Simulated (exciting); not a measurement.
# Core excitons at the Na K edge of NaCl, part 2 of 3

Wanted: the near-edge spectrum and the bound core excitons at the Na K edge of NaCl.

exciting sodium; X-ray absorption, core-level Bethe-Salpeter equation, exchange and statically screened direct term, Tamm-Dancoff, all-electron LAPW+lo PBEsol.

So far. Step 3 (A richer basis for the empty states): Against the first ground state the total energy moves by -7 meV an atom and the gap by -0.04 eV.

The database entry behind the starting cell differs from later determinations by our own check (an axis about 0.4 % short against later determinations), so it need not match the best structure at ambient conditions.

## 4. Screening, kernels and BSE for Na atom 2

The absorber has 6 Cl at 2.81 Å (octahedral, site symmetry m-3m).

The input, input.xml:

```
<input>
  <title>NaCl</title>
  <structure speciespath="." autormt="false" epslat="1.0e-5">
    <crystal>
      <basevect>0.0000000000 5.3101304092 5.3101304092</basevect>
      <basevect>5.3101304092 0.0000000000 5.3101304092</basevect>
      <basevect>5.3101304092 5.3101304092 0.0000000000</basevect>
    </crystal>
    <species speciesfile="Cl.xml" rmt="2.300">
      <atom coord="0.5000000000 0.5000000000 0.5000000000"/>
    </species>
    <species speciesfile="Na.xml" rmt="2.300">
      <atom coord="0.0000000000 0.0000000000 0.0000000000"/>
    </species>
  </structure>
  <groundstate do="skip" xctype="GGA_PBE_SOL" ngridk="4 4 4" rgkmax="7" gmaxvr="14" nempty="8" swidth="0.001" maxscl="100" epsengy="1e-5"/>
  <xs xstype="BSE" ngridk="5 5 5" ngridq="5 5 5" vkloff="0.097 0.273 0.493" rgkmax="7" nempty="22" gqmax="3" lmaxapwwf="5" lmaxemat="2" broad="0.01654" tevout="true">
    <energywindow intv="37.333 38.950" points="440"/>
    <screening screentype="full" nempty="39"/>
    <BSE xas="true" xasspecies="2" xasatom="1" xasedge="K" bsetype="singlet" nstlxas="1 18"/>
    <qpointset>
      <qpoint>0 0 0</qpoint>
    </qpointset>
    <plan>
      <doonly task="xsgeneigvec"/>
      <doonly task="writepmatxs"/>
      <doonly task="scrgeneigvec"/>
      <doonly task="scrwritepmat"/>
      <doonly task="screen"/>
      <doonly task="scrcoulint"/>
      <doonly task="exccoulint"/>
    </plan>
  </xs>
</input>
```

The input, input.xml for the last start (plan only):

```
  <plan>
    <doonly task="bse"/>
  </plan>
```

Launch:

```bash
> OMP_NUM_THREADS=1 mpirun -n 4 exciting
> OMP_NUM_THREADS=4 exciting
```

Numbers of over 12 decimals in the logs are rounded to 6 here.

The log of the run:

```text
| EXCITING SODIUM started for task xsgeneigvec ( 301)                          =
One-shot GS runs for BSE calculations
One-shot GS runs for k+qmt/2 grids
Info(xsgeneigvec): Generating eigenvectors for Q-point      1
Info(xsgeneigvec): Generation of eigenvectors finished
| EXCITING SODIUM started for task writepmatxs ( 320)                          =
Info(writepmatxs): Momentum matrix elements finished
| EXCITING SODIUM started for task scrgeneigvec ( 401)                         =
One-shot GS runs for BSE calculations
One-shot GS runs for k+qmt/2 grids
Info(xsgeneigvec): Generating eigenvectors for Q-point      1
Using screening GS parameters.
Info(xsgeneigvec): Generation of eigenvectors finished
| EXCITING SODIUM started for task scrwritepmat ( 420)                         =
Info(writepmatxs): Momentum matrix elements finished
Info(scrwritepmat): Momentum matrix elements for screening finished
| EXCITING SODIUM started for task screen ( 430)                               =
Info(screenlauncher): Calculating screening for unshifted q-grid.
Info(screenlauncher): Number of q points:      10
Info(screenlauncher): lowest (partially)  unoccupied state:      9
Info(screenlauncher): highest (partially) occupied state  :      8
Info(screenlauncher): number of occupied states considered:    8
Info(screenlauncher): number of unoccupied states considered:   40
Info(screenlauncher): Starting loop over q-points
Info(screenlauncher): Screening for unshifted q-grid finished
Info(screenlauncher): Screening finished
| EXCITING SODIUM started for task scrcoulint ( 440)                           =
Info(scrcoulintlauncher): Setting up screened Coulomb interaction matrix W.
Info(scrcoulintlauncher): Using momentum transfer vectors from list :   1 to  1
Info(scrcoulintlauncher): Calculating screened Coulomb interaction matrix W
Info(scrcoulintlauncher): Momentum transfer list index: iqmt=  1
Info(scrcoulintlauncher): Momentum transfer: vqmtl=   0.000   0.000   0.000
Info(scrcoulintlauncher): Calculating RR block of W
Info(scrcoulint): Inspecting occupations...
Info(setranges_modxs): Number of non-reduced k-points:      125
Info(setranges_modxs): Number of states considered:       31
Info(setranges_modxs): Number of (partially) occupied states:        2
Info(setranges_modxs): Highest (partially) occupied states:        8
Info(setranges_modxs): Number of (partially) unoccupied states:       23
Info(setranges_modxs): Lowest (partially) unoccupied states:        9
Info(scrcoulint): Selecting transitions...
Info(select_transitions): Inspecting transitions in the  band interval:
  lowest occupied state:   1
  highest occupied state:   2
  lowest unoccupied state:   9
  highest unoccupied state:  26
  Opening gap with a scissor of:      0.000/H      0.000/eV
Info(select_transitions): Number of participating transitions:    4500
Info(scrcoulint): Size of file SCCLI will be about     0.152081 GB
Info(scrcoulint): Using q-grid
Info(scrcoulint): Number of reduced q-points:     10
Info(scrcoulint): Number of non-reduced q-points:    125
Info(scrcoulint): Calculating W(G1,G2,qr) fourier coefficients
Info(scrcoulint): Calculating W matrix elements
Info(scrcoulintlauncher): Screened coulomb interaction finished for iqmt=   1
| EXCITING SODIUM started for task exccoulint ( 441)                           =
Info(exccoulintlauncher): Setting up exchange interaction matrix V.
Info(exccoulintlauncher): Using momentum transfer vectors from list :   1 to  1
Info(exccoulintlauncher):Calculating exchange interaction matrix V
Info(exccoulintlauncher): Momentum transfer list index: iqmt=  1
Info(exccoulintlauncher): Momentum transfer: vqmtl=   0.000   0.000   0.000
Info(exccoulintlauncher): Calculating RR block of V
Info(exccoulint): Inspecting occupations...
Info(setranges_modxs): Number of non-reduced k-points:      125
Info(setranges_modxs): Number of states considered:       31
Info(setranges_modxs): Number of (partially) occupied states:        2
Info(setranges_modxs): Highest (partially) occupied states:        8
Info(setranges_modxs): Number of (partially) unoccupied states:       23
Info(setranges_modxs): Lowest (partially) unoccupied states:        9
Info(exccoulint): Selecting transitions...
Info(select_transitions): Inspecting transitions in the  band interval:
  lowest occupied state:   1
  highest occupied state:   2
  lowest unoccupied state:   9
  highest unoccupied state:  26
  Opening gap with a scissor of:      0.000/H      0.000/eV
Info(select_transitions): Number of participating transitions:    4500
Info(exccoulint): Size of file EXCLI will be about     0.152081 GB
Info(exccoulint): Generating plane wave matrix elements for momentum transfer iqmt=   1
  Timing (in seconds)	   :     329.268
Info(exccoulint): Generating V matrix elements
Info(exccoulint): Zeroing Coulomb potential at G+qmt index:  1
Info(exccoulintlauncher): Exchange interaction finished for iqmt=   1
| EXCITING SODIUM started for task bse ( 445)                                  =
Info(bselauncher): Init time:    0.377202
Info(bselauncher): Setting up and diagonalizing BSE Hamiltonian.
Info(bselauncher): Using momentum transfer vectors from list :   1 to  1
Info(bselauncher): Distributing qmt-points over   1 processes.
Info(bselauncher): BSE type: singlet
Info(bselauncher): Momentum transfer list index: iqmt=  1
Info(bselauncher): Momentum transfer: vqmtl=   0.000   0.000   0.000
Info(bse): Inspecting occupations...
Info(setranges_modxs): Number of non-reduced k-points:      125
Info(setranges_modxs): Number of states considered:       31
Info(setranges_modxs): Number of (partially) occupied states:        2
Info(setranges_modxs): Highest (partially) occupied states:        8
Info(setranges_modxs): Number of (partially) unoccupied states:       23
Info(setranges_modxs): Lowest (partially) unoccupied states:        9
Info(select_transitions): Inspecting transitions in the  band interval:
  lowest occupied state:   1
  highest occupied state:   2
  lowest unoccupied state:   9
  highest unoccupied state:  26
  Opening gap with a scissor of:      0.000/H      0.000/eV
Info(select_transitions): Number of participating transitions:    4500
Info(bse): Selecting transitions...
Info(bse):bsegap (eV):  1028.151385
Info(bse): Assembling BSE matrix
  RR/RA blocks of global BSE-Hamiltonian:
  Size of the Hamiltonian:    4500
  Number of k-points:     125
  Distributing matrix to   1 processes
  Local matrix shape   4500 x  4500
Info(bse): max local RAM needed for BSE matrices ~     0.301749 GB
Info(setup_bse_block): Setting up RR part of hamiltonian
Info(setup_bse_block): Singlet spin state
Info(bse): Diagonalizing RR Hamiltonian (TDA)
Info(bse): Invoking Lapack routine ZHEEVR
      4500 eigen solutions found in the interval:
         i1=       1 i2=    4500
Info(bse): Writing excition energies and oscillator strengths to text file.
Info(makespectrum_dist): Making spectrum using formula for coupling with time reversed AR basis.
Info(makespectrum_dist): Using formalism for vanishing momentum transfer.
Info(writederived): Writing quantities derived from the macroscopic dielectric function.
Info(bselauncher): Spectrum finished for iqmt=  1
Info(bselauncher): All done for BSE type singlet
```

It took 12 min on 4 MPI ranks of Arm Neoverse V1, shared host.

Wall time by task: xsgeneigvec 2.7 s, writepmatxs 6.4 s, scrgeneigvec 2.2 s, scrwritepmat 1.6 s, screen 56 s, scrcoulint 4.6 min, exccoulint 5.5 min, bse 43 s.

The Na K spectrum of Na atom 2 (energy from the Kohn–Sham onset, core level to the lowest empty state found on the meshes used, 1027.89 eV; the ground-state mesh sets it, and the shifted mesh has its lowest transition 0.26 eV above it; Im ε scaled to the maximum of the singlet run; cut below the end of the band set):

```
E (eV)  Im ε
  -4.0  0.02
  -3.5  0.03
  -3.0  0.03
  -2.5  0.05
  -2.0  0.06
  -1.5  0.10
  -1.0  0.18
  -0.5  0.41
   0.0  0.89
   0.5  0.91
   1.0  0.61
   1.5  0.53
   2.0  0.57
   2.5  0.60
   3.0  0.69
   3.5  0.50
   4.0  0.37
   4.5  0.34
   5.0  0.33
   5.5  0.26
   6.0  0.20
   6.5  0.19
   7.0  0.21
   7.5  0.25
   8.0  0.24
   8.5  0.20
   9.0  0.23
   9.5  0.31
  10.0  0.35
  10.5  0.34
  11.0  0.32
  11.5  0.28
  12.0  0.24
  12.5  0.20
  13.0  0.18
  13.5  0.17
  14.0  0.18
  14.5  0.17
  15.0  0.17
  15.5  0.15
  16.0  0.14
  16.5  0.14
  17.0  0.14
  17.5  0.15
  18.0  0.18
  18.5  0.22
  19.0  0.23
```

Maxima (height): 0.3 eV (1.00), 3.0 eV (0.69), 7.7 eV (0.26) and 10.2 eV (0.35).

The Hamiltonian has 4500 rows. The lowest groups of eigenvalues and the brightest ones, on the scale above (the program counts from the shifted mesh's onset, 0.26 eV higher). Core spinors bring spin-forbidden partners, so dark means forbidden by spin or by symmetry, and the shifted mesh splits states that symmetry would keep together:

```
energy (eV)  states within 10 meV  relative strength
     -1.905                     2               dark
     -0.454                     2              0.058
     -0.206                     2               0.23
     -0.093                     2               0.48
     -0.061                     2               0.54
      0.165                     2               0.47
      0.198                     2               0.75
      0.266                     2               1.00
      0.399                     2               0.43
      0.584                     2               0.38
```

## 5. Independent particles

Changes to input.xml since step 4:

```diff
@@ -19,3 +19,3 @@
     <screening screentype="full" nempty="39"/>
-    <BSE xas="true" xasspecies="2" xasatom="1" xasedge="K" bsetype="singlet" nstlxas="1 18"/>
+    <BSE xas="true" xasspecies="2" xasatom="1" xasedge="K" bsetype="IP" nstlxas="1 18"/>
     <qpointset>
@@ -24,9 +24,3 @@
     <plan>
-      <doonly task="xsgeneigvec"/>
-      <doonly task="writepmatxs"/>
-      <doonly task="scrgeneigvec"/>
-      <doonly task="scrwritepmat"/>
-      <doonly task="screen"/>
-      <doonly task="scrcoulint"/>
-      <doonly task="exccoulint"/>
+      <doonly task="bse"/>
     </plan>
```

Launch:

```bash
> OMP_NUM_THREADS=4 exciting
```

The log of the run:

```text
| EXCITING SODIUM started for task bse ( 445)                                  =
Info(bselauncher): Init time:    0.400005
Info(bselauncher): Setting up and diagonalizing BSE Hamiltonian.
Info(bselauncher): Using momentum transfer vectors from list :   1 to  1
Info(bselauncher): Distributing qmt-points over   1 processes.
Info(bselauncher): BSE type: IP
Info(bselauncher): Momentum transfer list index: iqmt=  1
Info(bselauncher): Momentum transfer: vqmtl=   0.000   0.000   0.000
Info(bse): Inspecting occupations...
Info(setranges_modxs): Number of non-reduced k-points:      125
[...]
highest unoccupied state:  26
  Opening gap with a scissor of:      0.000/H      0.000/eV
Info(select_transitions): Number of participating transitions:    4500
Info(bse): Selecting transitions...
Info(bse):bsegap (eV):  1028.151385
Info(bse): IP requested, nothing much to do
Info(bse): Writing excition energies and oscillator strengths to text file.
Info(makespectrum_dist): Making spectrum using formula for coupling with time reversed AR basis.
Info(makespectrum_dist): Using formalism for vanishing momentum transfer.
Info(writederived): Writing quantities derived from the macroscopic dielectric function.
Info(bselauncher): Spectrum finished for iqmt=  1
Info(bselauncher): All done for BSE type IP
```

The job ended after 1.5 s (4 threads).

Maxima (height): 3.2 eV (0.18), 6.8 eV (0.53), 9.0 eV (0.30) and 13.3 eV (0.47). Against the singlet run the r.m.s. difference is 83 %. Moving the earlier curve by +5.2 eV leaves 46 %. The highest maximum lies at 6.8 eV (0.53), against 0.3 eV (1.00).

## 6. Exchange alone

Changes to input.xml since step 5:

```diff
@@ -19,3 +19,3 @@
     <screening screentype="full" nempty="39"/>
-    <BSE xas="true" xasspecies="2" xasatom="1" xasedge="K" bsetype="IP" nstlxas="1 18"/>
+    <BSE xas="true" xasspecies="2" xasatom="1" xasedge="K" bsetype="RPA" nstlxas="1 18"/>
     <qpointset>
```

Launch:

```bash
> OMP_NUM_THREADS=4 exciting
```

The log of the run:

```text
| EXCITING SODIUM started for task bse ( 445)                                  =
Info(bselauncher): Init time:    0.380491
Info(bselauncher): Setting up and diagonalizing BSE Hamiltonian.
Info(bselauncher): Using momentum transfer vectors from list :   1 to  1
Info(bselauncher): Distributing qmt-points over   1 processes.
Info(bselauncher): BSE type: RPA
Info(bselauncher): Momentum transfer list index: iqmt=  1
Info(bselauncher): Momentum transfer: vqmtl=   0.000   0.000   0.000
Info(bse): Inspecting occupations...
Info(setranges_modxs): Number of non-reduced k-points:      125
[...]
Info(setup_bse_block): Setting up RR part of hamiltonian
Info(setup_bse_block): Using RPA approximation
Info(bse): Diagonalizing RR Hamiltonian (TDA)
Info(bse): Invoking Lapack routine ZHEEVR
      4500 eigen solutions found in the interval:
         i1=       1 i2=    4500
Info(bse): Writing excition energies and oscillator strengths to text file.
Info(makespectrum_dist): Making spectrum using formula for coupling with time reversed AR basis.
Info(makespectrum_dist): Using formalism for vanishing momentum transfer.
Info(writederived): Writing quantities derived from the macroscopic dielectric function.
Info(bselauncher): Spectrum finished for iqmt=  1
Info(bselauncher): All done for BSE type RPA
```

Elapsed: 44 s, on 4 threads.

Maxima (height): 3.2 eV (0.18), 6.8 eV (0.53), 9.0 eV (0.30) and 13.3 eV (0.47). The spectrum is that of the independent-particle run within 1 %.

## 7. Another input

In this try the input is made faulty on purpose, to show what that does.

Changes to input.xml since step 6:

```diff
@@ -16,6 +16,6 @@
   <groundstate do="skip" xctype="GGA_PBE_SOL" ngridk="4 4 4" rgkmax="7" gmaxvr="14" nempty="8" swidth="0.001" maxscl="100" epsengy="1e-5"/>
-  <xs xstype="BSE" ngridk="5 5 5" ngridq="5 5 5" vkloff="0.097 0.273 0.493" rgkmax="7" nempty="22" gqmax="3" lmaxapwwf="5" lmaxemat="2" broad="0.01654" tevout="true">
+  <xs xstype="BSE" ngridk="5 5 5" ngridq="5 5 5" vkloff="0.097 0.273 0.493" rgkmax="7" nempty="6" gqmax="3" lmaxapwwf="5" lmaxemat="2" broad="0.01654" tevout="true">
     <energywindow intv="37.333 38.950" points="440"/>
     <screening screentype="full" nempty="39"/>
-    <BSE xas="true" xasspecies="2" xasatom="1" xasedge="K" bsetype="RPA" nstlxas="1 18"/>
+    <BSE xas="true" xasspecies="2" xasatom="1" xasedge="K" bsetype="singlet" nstlxas="1 2"/>
     <qpointset>
@@ -24,3 +24,5 @@
     <plan>
-      <doonly task="bse"/>
+      <doonly task="writepmatxs"/>
+      <doonly task="scrcoulint"/>
+      <doonly task="exccoulint"/>
     </plan>
```

The input, input.xml for the last start (plan only):

```
  <plan>
    <doonly task="bse"/>
  </plan>
```

Launch:

```bash
> OMP_NUM_THREADS=1 mpirun -n 4 exciting
> OMP_NUM_THREADS=4 exciting
```

The log of the run:

```text
| EXCITING SODIUM started for task writepmatxs ( 320)                          =
Info(writepmatxs): Momentum matrix elements finished
| EXCITING SODIUM started for task scrcoulint ( 440)                           =
Info(scrcoulintlauncher): Setting up screened Coulomb interaction matrix W.
Info(scrcoulintlauncher): Using momentum transfer vectors from list :   1 to  1
Info(scrcoulintlauncher): Calculating screened Coulomb interaction matrix W
Info(scrcoulintlauncher): Momentum transfer list index: iqmt=  1
[...]
Info(setup_bse_block): Setting up RR part of hamiltonian
Info(setup_bse_block): Singlet spin state
Info(bse): Diagonalizing RR Hamiltonian (TDA)
Info(bse): Invoking Lapack routine ZHEEVR
       500 eigen solutions found in the interval:
         i1=       1 i2=     500
Info(bse): Writing excition energies and oscillator strengths to text file.
Info(makespectrum_dist): Making spectrum using formula for coupling with time reversed AR basis.
Info(makespectrum_dist): Using formalism for vanishing momentum transfer.
Info(writederived): Writing quantities derived from the macroscopic dielectric function.
Info(bselauncher): Spectrum finished for iqmt=  1
Info(bselauncher): All done for BSE type singlet
```

Run time: 2.3 min. Hardware: 4 MPI ranks.

[end of part 2 of 3]

[Banner, clock and machine lines of the logs are left out without a mark of their own.]

[Logs are printed without paths, hosts, clocks, repeated set-up lines and the standing remarks that a program may print on its own settings, such as how far it seeks lower states.]

[Hosts, paths, dates, database ids (printed as entryN), source tags and the programs' standing remarks are cut or masked in the printed files.]
